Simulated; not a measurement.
# A BP sheet with a substitutional S in every 14 sites: bands and core levels, part 2 of 5

Aim: core-level components, unfolded bands and work function of a BP sheet with a substitutional S in every 14 sites.

DFT, r2SCAN, plane-wave PAW, default files, scalar-relativistic (the session's first sound run).

So far, gap on the path (eV): step 2 (the plain sheet) 1.09.

### Step 3. Relaxation

System of this step: B7P6S. The cell holds 14 atoms: 1 S, 7 B and 6 P. Cell: a = 8.493 Å, b = 8.493 Å, c = 14.625 Å, α = 90.0°, β = 90.0°, γ = 120.0°. It derives from BP. How the cell was made: modified sheet; atom substituted; group: S. Vacuum lies along c.

Levels and vacuum steps follow bond lengths, so the atoms are relaxed first. A dipole correction cancels the field between unlike faces.

input.yaml reads:

```yaml
crystal:
  lattice:
    - [8.025, 2.7799415461, 0.0]
    - [-6.42, 5.5598830923, 0.0]
    - [0.0, 0.0, 14.6253476377]
  atoms:
    - { symbol: S, position: [0.951813671, 0.189319762, 0.521378898], spin: 0.3 }
    - { symbol: B, position: [0.908499468, 0.381476228, 0.481231743], spin: 0.3 }
    - { symbol: B, position: [0.192079869, 0.240115787, 0.48101866], spin: 0.3 }
    - { symbol: B, position: [0.048486628, 0.81074346, 0.480932818] }
    - { symbol: B, position: [0.620347246, 0.523100497, 0.480766657] }
    - { symbol: B, position: [0.473317411, 0.093111613, 0.480147562] }
    - { symbol: P, position: [0.236868645, 0.046890485, 0.480140362] }
    - { symbol: P, position: [0.807497903, 0.762528564, 0.480004069] }
    - { symbol: P, position: [0.379227767, 0.475449316, 0.47996744] }
    - { symbol: P, position: [0.666801807, 0.331578048, 0.479698149] }
    - { symbol: P, position: [0.098298127, 0.618621043, 0.479669688] }
    - { symbol: B, position: [0.759580391, 0.953939902, 0.479327898], spin: 0.3 }
    - { symbol: B, position: [0.336795494, 0.66930288, 0.479021634] }
    - { symbol: P, position: [0.524018417, 0.906724933, 0.478621102] }
magnetization:
  spin_polarized: true
kpoints:
  mp_grid: { grid: [3, 3, 1] }
scf:
  occupations: { method: fermi_dirac, width: 0.03 }
  n_extra_bands: 12
hamiltonian:
  xc: r2scan
  pseudopotentials: { kind: paw }
output:
  forces: true
  write_potential: true
  volumetric_format: []
efield:
  axis: 3
  dipole_correction: true
relax:
  f_tol: 0.03
  max_steps: 45
```

Started as:

```sh
> dft run input.yaml --threads 8 --pin off --max-ram 12288MiB --backend cpu --events-out ev --progress --plain --runs-dir out
```

Numbers of over 12 decimals in the logs are rounded to 6 here.

The program printed:

```text
Warning: the band count 41 (scf.n_extra_bands) hosts the net moment |M| = 1.2000 μB (N_el = 57) but caps the reachable moment at 2·n_bands − N_el = 25.0000 μB, below the 44 bands that the automatic rule leaves for it — a moment growing past the seed, or the majority channel's smearing tail, pins there with fewer empty majority states than that count leaves; raise or omit scf.n_extra_bands unless the cap is intended
[...]
Crystal: 14 atoms, lattice volume = 913.577 Å³
Basis set: ecut = 500 eV, 23189 PW (Γ), exchange–correlation on 256×256×432 points (64 copies of the dense FFT grid, shifted against one another)
Bands: 41, of which v1, the nominal top of the filled ones, is band 29 counted from 1 (28 counted from 0)
Symmetry: 1 space group operations
k-points: 5 of 9 (time reversal used)
[...]
Starting moments: Σ|m| = 1.2 μB on 4 of 14 sites
[...]
SCF iter   1: F=—  HF=-6559.675257 eV  |F-HF|=—  |Δ(HF+E_count)|=         —  Δρ=1.79e-2 (↑1.77e-2 ↓1.79e-2)  dr2=1.32e1  dr2_τ=3.34e-1  dr2_m=3.68e-2  M=0.557 μB ∫|m|=0.730 μB  β_m=0.30  ethr=3.10e-3  p=-0.000 e·Å  D=-5.28e-10 V/Å  ΔV_dip=0.00 eV  dr2_dipole=6.90e-3  V_vac-E_F(+/−)=6.17/6.17 eV  ⟨swp⟩=10.0  Hψ=2634  notcnv=0  defer=1
efield: sawtooth ramp at fractional position 0.9500 (placed from the atoms, in the widest stretch of the axis that holds none; the zero of the levels goes with the place), width 0.1000; the density the first Hamiltonian is built on has a dipole p = -0.000 e·Å; the dipole correction subtracts the counter field D = -5.28e-10 V/Å, which shifts the + side's vacuum level by +0.00 eV against the − side's; the planar-averaged density in the ramp window peaks in size at 9.3e-9 e/Å³
[...]
spin=Collinear: Resta preconditioning applied to the charge; magnetization (m = ρ↑ − ρ↓) channel mixes plain (no charge-response kernel on spin).
SCF iter   2: F=—  HF=-6557.118033 eV  |F-HF|=—  |Δ(HF+E_count)|=    2.56e0  Δρ=1.14e-2 (↑1.09e-2 ↓1.14e-2)  dr2=4.15e0  dr2_τ=1.08e-2  dr2_m=2.16e-2  M=0.742 μB ∫|m|=0.909 μB  β_m=0.30  ethr=3.10e-3  p=0.048 e·Å  D=9.51e-3 V/Å  ΔV_dip=-0.14 eV  dr2_dipole=6.98e-5  V_vac-E_F(+/−)=5.38/5.52 eV  ⟨swp⟩=3.1  Hψ=858  notcnv=0  defer=60  κ⁻¹=1.0e0(r=1)
[...]
SCF iter  12: F=—  HF=-6556.383543 eV  |F-HF|=—  |Δ(HF+E_count)|=   3.95e-3  Δρ=4.35e-4 (↑4.35e-4 ↓4.29e-4)  dr2=7.36e-6  dr2_τ=5.03e-6  dr2_m=1.56e-3  M=0.995 μB ∫|m|=1.604 μB  β_m=1.20  ethr=3.02e-8  p=0.027 e·Å  D=5.35e-3 V/Å  ΔV_dip=-0.08 eV  dr2_dipole=4.28e-8  V_vac-E_F(+/−)=4.00/4.08 eV  ⟨swp⟩=14.2  Hψ=4312  notcnv=0
[...]
spin-set hold released at iteration 12 (site moments contracting): the magnetisation degrees of freedom join the quasi-Newton model from the next iteration; the mixer history was flushed
SCF iter  13: F=—  HF=-6556.394041 eV  |F-HF|=—  |Δ(HF+E_count)|=   1.05e-2  Δρ=2.88e-4 (↑2.88e-4 ↓2.54e-4)  dr2=3.93e-5  dr2_τ=2.89e-5  dr2_m=6.11e-4  M=1.000 μB ∫|m|=1.780 μB  β_m=1.20  ethr=1.29e-8  p=0.027 e·Å  D=5.32e-3 V/Å  ΔV_dip=-0.08 eV  dr2_dipole=2.75e-7  V_vac-E_F(+/−)=4.03/4.11 eV  ⟨swp⟩=19.0  Hψ=5511  notcnv=0  κ⁻¹=1.0e0(r=1)
[...]
SCF iter  17: F=-6556.398953 eV  HF=-6556.398952 eV  |F-HF|=7.80e-7  |Δ(HF+E_count)|=   1.86e-6  Δρ=6.97e-6 (↑6.97e-6 ↓6.89e-6)  dr2=1.01e-6  dr2_τ=3.02e-9  dr2_m=2.31e-8  M=1.000 μB ∫|m|=2.034 μB  ethr=6.49e-9  p=0.026 e·Å  D=5.16e-3 V/Å  ΔV_dip=-0.08 eV  dr2_dipole=1.64e-11  V_vac-E_F(+/−)=4.05/4.13 eV  ⟨swp⟩=11.5  Hψ=3178  notcnv=0
SCF 1 converged in 17 iterations: F = -6556.398953 eV  dr2 = 1.01e-6
[...]
relax step   1: F+E_penalty+E_count = -6556.39895313 eV  Δ(F+E_penalty+E_count) = +0.000e0 eV  max|allowed force component| = 1.067e0 eV/Å  Δτ_max = 0.0000 Å  (17 SCF iters, dr2 threshold 2.25e-5 eV, accepted)
[...]
Starting moments: Σ|m| = 1.2 μB on 4 of 14 sites; this step starts from the density that it was given
[...]
iter 1 solved again at ethr=7.16e-5 eV; its pass at ethr=3.10e-3 eV (dr2=4.08e-2 eV) is discarded
SCF iter   1: F=—  HF=-6556.471139 eV  |F-HF|=—  |Δ(HF+E_count)|=         —  Δρ=1.32e-3 (↑1.22e-3 ↓1.32e-3)  dr2=4.12e-2  dr2_τ=1.01e-2  dr2_m=1.21e-3  M=0.999 μB ∫|m|=1.994 μB  β_m=1.20  ethr=7.16e-5  p=0.026 e·Å  D=5.16e-3 V/Å  ΔV_dip=-0.08 eV  dr2_dipole=5.55e-5  V_vac-E_F(+/−)=3.94/4.02 eV  ⟨swp⟩=2.4  Hψ=1851  notcnv=0  defer=58
efield: sawtooth ramp at fractional position 0.9500 (handed on by an earlier solve), width 0.1000; the density the first Hamiltonian is built on has a dipole p = 0.026 e·Å; the dipole correction subtracts the counter field D = 5.16e-3 V/Å, which shifts the + side's vacuum level by -0.08 eV against the − side's; the planar-averaged density in the ramp window peaks in size at 2.8e-7 e/Å³
[...]
SCF iter   2: F=—  HF=-6556.519931 eV  |F-HF|=—  |Δ(HF+E_count)|=   4.88e-2  Δρ=8.30e-4 (↑8.30e-4 ↓8.30e-4)  dr2=1.61e-2  dr2_τ=6.58e-5  dr2_m=4.91e-5  M=0.998 μB ∫|m|=1.978 μB  β_m=1.20  ethr=7.16e-5  p=0.022 e·Å  D=4.35e-3 V/Å  ΔV_dip=-0.06 eV  dr2_dipole=2.37e-7  V_vac-E_F(+/−)=3.95/4.01 eV  ⟨swp⟩=2.9  Hψ=705  notcnv=0  defer=58  κ⁻¹=1.0e0(r=1)
[...]
SCF iter   7: F=-6556.521486 eV  HF=-6556.521486 eV  |F-HF|=8.42e-7  |Δ(HF+E_count)|=   5.42e-6  Δρ=6.56e-6 (↑6.30e-6 ↓6.56e-6)  dr2=1.52e-6  dr2_τ=7.34e-9  dr2_m=3.37e-8  M=0.998 μB ∫|m|=1.955 μB  ethr=1.13e-8  p=0.022 e·Å  D=4.30e-3 V/Å  ΔV_dip=-0.06 eV  dr2_dipole=2.54e-10  V_vac-E_F(+/−)=3.94/4.01 eV  ⟨swp⟩=12.4  Hψ=3212  notcnv=0
SCF 2 converged in 7 iterations: F = -6556.521486 eV  dr2 = 1.52e-6
[...]
relax step   2: F+E_penalty+E_count = -6556.52148638 eV  Δ(F+E_penalty+E_count) = -1.225e-1 eV  max|allowed force component| = 4.723e-1 eV/Å  Δτ_max = 0.1071 Å  (7 SCF iters, dr2 threshold 7.11e-5 eV, accepted)
SCF iter   1: F=—  HF=-6556.512981 eV  |F-HF|=—  |Δ(HF+E_count)|=         —  Δρ=1.39e-3 (↑1.36e-3 ↓1.39e-3)  dr2=4.36e-2  dr2_τ=1.99e-2  dr2_m=1.89e-3  M=0.831 μB ∫|m|=1.791 μB  β_m=1.20  ethr=6.49e-4  p=0.022 e·Å  D=4.30e-3 V/Å  ΔV_dip=-0.06 eV  dr2_dipole=5.08e-5  V_vac-E_F(+/−)=3.83/3.89 eV  ⟨swp⟩=8.7  Hψ=1524  notcnv=0  defer=58
[...]
SCF iter   8: F=-6556.592682 eV  HF=-6556.592681 eV  |F-HF|=2.63e-7  |Δ(HF+E_count)|=   1.37e-6  Δρ=2.91e-6 (↑2.91e-6 ↓2.90e-6)  dr2=2.26e-7  dr2_τ=2.08e-9  dr2_m=6.15e-9  M=0.778 μB ∫|m|=1.449 μB  ethr=2.85e-9  p=0.020 e·Å  D=4.00e-3 V/Å  ΔV_dip=-0.06 eV  dr2_dipole=8.79e-10  V_vac-E_F(+/−)=3.91/3.97 eV  ⟨swp⟩=11.5  Hψ=3197  notcnv=0
SCF 3 converged in 8 iterations: F = -6556.592682 eV  dr2 = 2.26e-7
[...]
relax step   3: F+E_penalty+E_count = -6556.59268154 eV  Δ(F+E_penalty+E_count) = -7.120e-2 eV  max|allowed force component| = 2.195e-1 eV/Å  Δτ_max = 0.1329 Å  (8 SCF iters, dr2 threshold 1.39e-5 eV, accepted)
[...]
relax step   4: F+E_penalty+E_count = -6556.60258361 eV  Δ(F+E_penalty+E_count) = -9.902e-3 eV  max|allowed force component| = 3.430e-1 eV/Å  Δτ_max = 0.2000 Å  (8 SCF iters, dr2 threshold 9.45e-6 eV, accepted)
[...]
relax step   5: F+E_penalty+E_count = -6556.60941003 eV  Δ(F+E_penalty+E_count) = -6.826e-3 eV  max|allowed force component| = 1.753e-1 eV/Å  Δτ_max = 0.0420 Å  (6 SCF iters, dr2 threshold 2.54e-5 eV, accepted)
[...]
relax step   6: F+E_penalty+E_count = -6556.61213789 eV  Δ(F+E_penalty+E_count) = -2.728e-3 eV  max|allowed force component| = 9.886e-3 eV/Å  Δτ_max = 0.0333 Å  (6 SCF iters, dr2 threshold 8.02e-6 eV, accepted)
[...]
SCF iter   4: F=-6556.612138 eV  HF=-6556.612138 eV  |F-HF|=4.80e-9  |Δ(HF+E_count)|=   1.77e-8  Δρ=4.16e-7 (↑4.16e-7 ↓4.11e-7)  dr2=4.81e-9  dr2_τ=1.96e-11  dr2_m=2.86e-11  M=0.777 μB ∫|m|=1.323 μB  ethr=2.67e-11  p=0.009 e·Å  D=1.78e-3 V/Å  ΔV_dip=-0.03 eV  dr2_dipole=3.06e-12  V_vac-E_F(+/−)=3.97/3.99 eV  ⟨swp⟩=8.9  Hψ=2299  notcnv=0
SCF 7 converged in 4 iterations: F = -6556.612138 eV  dr2 = 4.81e-9
relax step   7: F+E_penalty+E_count = -6556.61213797 eV  Δ(F+E_penalty+E_count) = -8.331e-8 eV  max|allowed force component| = 9.598e-3 eV/Å  Δτ_max = 0.0000 Å  (4 SCF iters, accepted)
NSCF: frozen V_eff on 5 k-points
the band table was solved once a step of the walk had ended and its energy, with any forces and stress, was formed, with the checks that follow a solve (2627 applications of the Hamiltonian). They found nothing against the state; the energy, forces and stress were not computed again (output.eigenvalues in the input reference)
[...]
SCF iter   1: F=—  HF=-6556.612138 eV  |F-HF|=—  |Δ(HF+E_count)|=         —  Δρ=4.16e-7 (↑4.16e-7 ↓4.11e-7)  dr2=4.81e-9  dr2_τ=1.96e-11  dr2_m=2.86e-11  M=0.777 μB ∫|m|=1.323 μB  β_m=1.20  ethr=8.48e-12  p=0.009 e·Å  D=1.78e-3 V/Å  ΔV_dip=-0.03 eV  dr2_dipole=3.03e-12  V_vac-E_F(+/−)=3.97/3.99 eV  ⟨swp⟩=1.0  Hψ=1152  notcnv=0
efield: sawtooth ramp at fractional position 0.9500 (kept from the solve that this one continues, or follows in the run), width 0.1000; the density the first Hamiltonian is built on has a dipole p = 0.009 e·Å; the dipole correction subtracts the counter field D = 1.78e-3 V/Å, which shifts the + side's vacuum level by -0.03 eV against the − side's; the planar-averaged density in the ramp window peaks in size at 2.0e-7 e/Å³
[...]
SCF iter   2: F=-6556.612138 eV  HF=-6556.612138 eV  |F-HF|=2.95e-9  |Δ(HF+E_count)|=   2.36e-9  Δρ=2.97e-7 (↑2.97e-7 ↓2.97e-7)  dr2=2.45e-9  dr2_τ=7.39e-12  dr2_m=1.23e-12  M=0.777 μB ∫|m|=1.323 μB  ethr=8.44e-12  p=0.009 e·Å  D=1.78e-3 V/Å  ΔV_dip=-0.03 eV  dr2_dipole=7.50e-14  V_vac-E_F(+/−)=3.97/3.99 eV  ⟨swp⟩=8.4  Hψ=2226  notcnv=0
SCF 8 converged in 2 iterations: F = -6556.612138 eV  dr2 = 2.45e-9
[...]
WARN: The output density's exchange-correlation potential varies sharply where the density is thin. Do not read a vacuum level from v_tot or v_xc, or from such a field of the output density. On a cell that repeats whose density bears no net charge and no dipole along the vacuum's axis use v_es (v_loc + v_h of the components); under efield.dipole_correction with no amplitude use v_es + v_field, which holds any externa [...]
SCF converged after 2 iterations
Stability not checked: this state was not tested for a lower state beside it, because the mixer in use, unlike msr1, does not test its closes by its own steps (another_mixer; see scf.mixing.algorithm and scf.lower_state_search)
Magnetization: 0.7765 μB (28.8883 up, 28.1117 down)
Absolute magnetization: 1.3239 μB (∫|ρ↑−ρ↓|, with the PAW one-centre terms)
[...]
Per-site moments (μB) at R_I (Å): [(0.010608, 0.766768), (0.073894, 0.763013), (0.073915, 0.763027), (0.052602, 0.763211), (0.024650, 0.767031), (0.052582, 0.763176), (-0.018486, 0.763027), (-0.015636, 0.763229), (-0.015634, 0.763200), (-0.015634, 0.763238), (-0.018487, 0.763013), (0.073940, 0.762995), (0.052602, 0.763189), (-0.018484, 0.762995)]
Free energy (F): -6556.612138 eV
[...]
Internal energy: -6556.607354 eV  (E = F + TS)
E sigma→0 (E₀):  -6556.609746 eV
Entropy (-TS):   -0.004784 eV (-0.342 meV/atom)
Fermi energy:    -1.417467 eV
Dipole field:    D = 0.001778 V/Å  (p = 0.008978 e·Å, saw-weighted, corrected)
Work function:   Φ+ = 3.9676 eV   Φ− = 3.9936 eV
Levels:          The Fermi level and band energies are counted from a zero that moves with the ramp; work functions are not
[...]
--- Forces (eV/Å), atoms counted from 1 ---
  atom   1  S      0.00094941    -0.00049051     0.00116269
  atom   2  B     -0.00960442     0.00389336     0.00137154
  atom   3  B      0.00712310     0.00412766     0.00191898
  atom   4  B     -0.00054544    -0.00015347    -0.00106935
  atom   5  B     -0.00041928    -0.00005577     0.00094840
  atom   6  B      0.00090948     0.00125549    -0.00120718
  atom   7  P     -0.00250168    -0.00126603    -0.00134017
  atom   8  P     -0.00491963     0.00190775    -0.00087976
  atom   9  P      0.00170104    -0.00523247    -0.00055417
  atom  10  P      0.00471802     0.00422830    -0.00064337
  atom  11  P      0.00116341    -0.00036136    -0.00110447
  atom  12  B      0.00223055    -0.00892029     0.00456594
  atom  13  B      0.00011339    -0.00087206    -0.00200769
  atom  14  P     -0.00092561     0.00196734    -0.00120576
  max |Σ_I F_I| component: 4.44e-5 eV/Å
--- Band table (eV; the first three rows and the last of 10) ---
  k-point 0 ↑: bands = [... 25 lower, -4.7199, -4.7196, -4.7008, -0.7807, 0.1761, 0.1765, 0.4182, 0.4183, ... 8 higher]
  k-point 1 ↑: bands = [... 25 lower, -4.4246, -3.9904, -3.5530, -1.6260, -1.0788, -0.8580, 0.1182, 0.4737, ... 8 higher]
  k-point 2 ↑: bands = [... 25 lower, -4.4247, -3.9903, -3.5530, -1.6259, -1.0789, -0.8580, 0.1182, 0.4736, ... 8 higher]
  k-point 4 ↓: bands = [... 25 lower, -4.3293, -3.8471, -3.4931, -1.1040, -0.7877, -0.4926, 0.2090, 0.5437, ... 8 higher]
--- Relaxed structure (7 steps of the walk, 7 accepted, 0 SCFs on fresh bases) ---
  F+E_penalty+E_count = -6556.61213797 eV   max|allowed force component| = 9.598e-3 eV/Å
  atoms:
    - { symbol: S, position: [0.952639, 0.190681, 0.495338] }
    - { symbol: B, position: [0.905872, 0.381376, 0.483241] }
    - { symbol: B, position: [0.190119, 0.237462, 0.483230] }
    - { symbol: B, position: [0.046716, 0.807466, 0.482089] }
    - { symbol: B, position: [0.619311, 0.524017, 0.480873] }
    - { symbol: B, position: [0.475340, 0.096600, 0.482093] }
    - { symbol: P, position: [0.236936, 0.046888, 0.481903] }
    - { symbol: P, position: [0.809728, 0.763247, 0.481349] }
    - { symbol: P, position: [0.380083, 0.475218, 0.481382] }
    - { symbol: P, position: [0.668106, 0.333589, 0.481388] }
    - { symbol: P, position: [0.096433, 0.618768, 0.481911] }
    - { symbol: B, position: [0.761940, 0.953223, 0.483157] }
    - { symbol: B, position: [0.335858, 0.667980, 0.482106] }
    - { symbol: P, position: [0.524552, 0.906388, 0.481866] }
```

Elapsed: 2.8 min, on 8 threads of Arm Neoverse V2, shared host; peak memory 3.7 GiB.

Step by step:

```csv
step,energy less that of the first step (eV),largest force component (eV/Å)
1,0.0000,1.0668
2,-0.1225,0.4723
3,-0.1937,0.2195
4,-0.2036,0.3430
5,-0.2105,0.1753
6,-0.2132,0.0099
7,-0.2132,0.0096
```

The atoms that moved most (Å):

```csv
atom,dx,dy,dz,length
S1,-0.002,0.010,-0.381,0.381
B12,0.024,0.003,0.056,0.061
P14,0.006,0.000,0.047,0.048
B13,0.001,-0.010,0.045,0.046
B6,-0.006,0.025,0.028,0.038
B3,0.001,-0.020,0.032,0.038
P11,-0.016,-0.004,0.033,0.037
B2,-0.020,-0.008,0.029,0.037
```

This step gave:

| Quantity | Value |
| --- | --- |
| free energy | -6556.6121 eV |
| energy at zero smearing | -6556.6097 eV |
| smearing term TS | 0.004784 eV |
| Fermi energy | -1.417 eV |
| magnetization | 0.7765 μB |
| absolute magnetization | 1.324 μB |
| symmetry operations | 1 |
| work function, upper face | 3.968 eV |
| work function, lower face | 3.994 eV |

The relaxation ends 15 meV an atom lower, with a largest force component of 0.0096 eV/Å.

(Part 2 of 5 ends here.)

[Logs are printed without paths, hosts, clocks, repeated set-up lines and the standing remarks that a program may print on its own settings, such as how far it seeks lower states.]

[Hosts, paths, dates, database ids (printed as entryN), source tags and the programs' standing remarks are cut or masked in the printed files.]

[Maps of the electrostatic potential energy from the program leave out the sawtooth potential of an applied field or a dipole correction, so their vacuum need not be flat; work functions include it.]
